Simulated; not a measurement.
# blue phosphorene 4 layers, AA': dipole of the cell against applied field, fitted and tested on a withheld row

System: blue phosphorene 4 layers, AA', 8 P in the cell. Cell as run: a = 3.248, b = 3.248, c = 34.713 Å, angles 90.0, 90.0, 120.0°, 8 atoms. From the study “4-layer blue phosphorene (AA') in a perpendicular field”.

Method: plane-wave DFT, PBE-D3(BJ), built-in PAW; response to a field along the normal, atoms held. The program's warnings: xc potential rough in thin density. Semilocal functionals give gaps that are too small, and excitons are not included.

The table, with one value held back:

```tsv
applied field (V/Å)	dipole of the cell (e·Å)
-0.1	-0.0765
0	0.0000
0.1	?
0.2	0.1531
0.3	0.2300
```

Choose a law, fit it, and give the withheld dipole of the cell (applied field = 0.1 V/Å).

**Law.** In a weak field the induced dipole is proportional to the field, so the points should lie on a straight line whose intercept is the permanent dipole. In symbols, p = c0 + c1 F, with dipole of the cell in e·Å.

**Fit.** Least squares on 4 rows: the means are 0.1 for F and 0.07665 for the value; the sums about the means are Sxx = 0.1 and Sxy = 0.07661. So c1 = Sxy/Sxx = 0.7661 and c0 = 0.07665 − c1 × 0.1 = 4.0000e-5.

```tsv
applied field (V/Å)	computed	fit	computed − fit
-0.1	-0.0765	-0.07657	0.00007
0	0.0000	0.00004	-0.00004
0.2	0.1531	0.15326	-0.00016
0.3	0.2300	0.22987	0.00013
```

The slope, 0.766 e Å²/V, is the response of the cell; times 14.40 eV Å it is a polarisability volume α of 11 Å³. Over the cell's area of 9.138 Å², 4πα/A = 15.2 Å, which in a slab model is d (1 − 1/ε).

**Prediction.** At applied field = 0.1 V/Å the law predicts 0.07665 e·Å. The computed value is 0.0765 e·Å, 0.00015 below the prediction (0.2 % of it). The row lies between fitted rows, so this is an interpolation. The miss is 1.4 times the rms residual of the fit, 0.00011.

Measured cost of this study's runs, whether or not they are used above (PBE-D3(BJ), P, 8 atoms, k-mesh 18×18×1, cutoff 420 eV), all on 2 threads of Arm Neoverse N1, shared host:

| run | runs | wall time |
| --- | --- | --- |
| SCF, bands and DOS | 1 | 57 s |
| SCF and bands | 4 | 56 to 57 s each |

[Logs are printed without paths, hosts, clocks, repeated set-up lines and the standing remarks that a program may print on its own settings, such as how far it seeks lower states.]

[Hosts, paths, dates, database ids (printed as entryN), source tags and the programs' standing remarks are cut or masked in the printed files.]

[Maps of the electrostatic potential energy from the program leave out the sawtooth potential of an applied field or a dipole correction, so their vacuum need not be flat; planar profiles and work functions include it.]
